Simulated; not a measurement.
Entries from a set of simulations; values are calculated unless marked as measured.

```cif
data_gebrcl
_symmetry_space_group_name_H-M 'P 1'
_symmetry_Int_Tables_number 1
_cell_length_a 3.9487
_cell_length_b 3.9487
_cell_length_c 27.1586
_cell_angle_alpha 90.000
_cell_angle_beta 90.000
_cell_angle_gamma 120.000
_cell_volume 366.74
loop_
_atom_site_label
_atom_site_type_symbol
_atom_site_fract_x
_atom_site_fract_y
_atom_site_fract_z
_atom_site_occupancy
Br1 Br 0.66667 0.33333 0.33139 1
Ge2 Ge 0.00000 0.00000 0.39248 1
Cl3 Cl 0.33333 0.66667 0.44542 1
Br4 Br 0.00000 0.00000 0.66861 1
Ge5 Ge 0.33333 0.66667 0.60753 1
Cl6 Cl 0.66667 0.33333 0.55459 1
_calc_subject '1T-GeClBr bilayer (like faces together) in a perpendicular field'
_calc_method 'plane-wave DFT, PBE-D3(BJ), built-in PAW (and 3 further levels or steps)'
_calc_program 'unnamed code'
_calc_settings_of_one_run 'cutoff 420 eV, 18×18×1 k-mesh, smearing width 0.02585 eV, 2 layers, stack 1T-GeClBr bilayer (like faces together), PAW set soft 2'
_calc_cost '10 runs, 9.5 min in all on 4 threads of Arm Neoverse V1, shared host (the runs of this entry)'
_calc_notes 'The program’s warnings: xc potential rough in thin density. Semilocal functionals give gaps that are too small, and excitons are not included. The field series itself is without spin-orbit coupling.'
_calc_gap_without_field '2.52 eV'
_calc_ionisation_energy_upper_face '6.60 eV'
_calc_electron_affinity_upper_face '4.08 eV'
_calc_step_between_the_vacuum_levels '0.0204 eV'
_calc_equivalent_conductor_thickness_atoms_held '9.10 Å'
_calc_largest_split_over_2k_that_stays_linear_in_k_at_0p2_v_a '0.865 eV Å'
```

[Logs are printed without paths, hosts, clocks, repeated set-up lines and the standing remarks that a program may print on its own settings, such as how far it seeks lower states.]

[Hosts, paths, dates, database ids (printed as entryN), source tags and the programs' standing remarks are cut or masked in the printed files.]

[Maps of the electrostatic potential energy from the program leave out the sawtooth potential of an applied field or a dipole correction, so their vacuum need not be flat; planar profiles and work functions include it.]
